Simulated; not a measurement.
## 1T-SiSe2 under 2H-TaSe2, AA': dipole of the cell against applied field, fitted and tested on a withheld row

System: 1T-SiSe2 under 2H-TaSe2, AA', 4 Se, 1 Si and 1 Ta in the cell. Cell as run: a = 3.451, b = 3.451, c = 27.257 Å, angles 90.0, 90.0, 120.0°, 6 atoms. From the study “Stack of 1T-SiSe2 under 2H-TaSe2, upper layer turned by 180° in a perpendicular field”.

Method: plane-wave DFT, PBE-D3(BJ), built-in PAW; response to a field along the normal, atoms held. The program's warnings: xc potential rough in thin density. There is no gap over 0.03 eV, with or without the field. The first relaxation ran with spin and lost its moment, and the later runs have none; other magnetic states were not tried. Spin-orbit coupling is left out, which matters for the bands of elements this heavy.

Computed values, one withheld:

```
applied field (V/Å)  dipole of the cell (e·Å)
               -0.3                   -0.1985
               -0.1                         ?
                  0                   -0.0065
                0.1                    0.0567
                0.5                    0.3093
```

Q: What dipole of the cell should the row at applied field = -0.1 V/Å hold? Fit a suitable law to the other rows.

**Law.** In a weak field the induced dipole is proportional to the field, so the points should lie on a straight line whose intercept is the permanent dipole. In symbols, p = c0 + c1 F, with dipole of the cell in e·Å.

**Fit.** Least squares on 4 rows: the means are 0.075 for F and 0.04025 for the value; the sums about the means are Sxx = 0.3275 and Sxy = 0.207795. So c1 = Sxy/Sxx = 0.634489 and c0 = 0.04025 − c1 × 0.075 = -0.0073366.

```
applied field (V/Å)  computed       fit  computed − fit
               -0.3   -0.1985  -0.19768        -0.00082
                  0   -0.0065  -0.00734         0.00084
                0.1    0.0567   0.05611         0.00059
                0.5    0.3093   0.30991        -0.00061
```

The slope, 0.634 e Å²/V, is the response of the cell; times 14.40 eV Å it is a polarisability volume α of 9.14 Å³. Over the cell's area of 10.31 Å², 4πα/A = 11.1 Å, which in a slab model is d (1 − 1/ε).

**Prediction.** At applied field = -0.1 V/Å the law predicts -0.07079 e·Å. The computed value is -0.0701 e·Å, 0.00069 above the prediction (1.0 % of it). The row lies between fitted rows, so this is an interpolation. The miss is about equal to the rms residual of the fit, 0.00072.

Wall times in the study that this comes from, which may hold more runs than are used here (PBE-D3(BJ), TaSiSe4, 6 atoms, k-mesh 18×18×1, cutoff 420 eV), all on 4 threads of Intel Xeon Platinum 8375C at 2.90GHz (Ice Lake), shared host:

| run | runs | wall time |
| --- | --- | --- |
| SCF, bands and DOS | 2 | 29 to 31 s each |
| SCF and bands | 3 | 18 to 19 s each |

[Logs are printed without paths, hosts, clocks, repeated set-up lines and the standing remarks that a program may print on its own settings, such as how far it seeks lower states.]

[Hosts, paths, dates, database ids (printed as entryN), source tags and the programs' standing remarks are cut or masked in the printed files.]

[Maps of the electrostatic potential energy from the program leave out the sawtooth potential of an applied field or a dipole correction, so their vacuum need not be flat; planar profiles and work functions include it.]
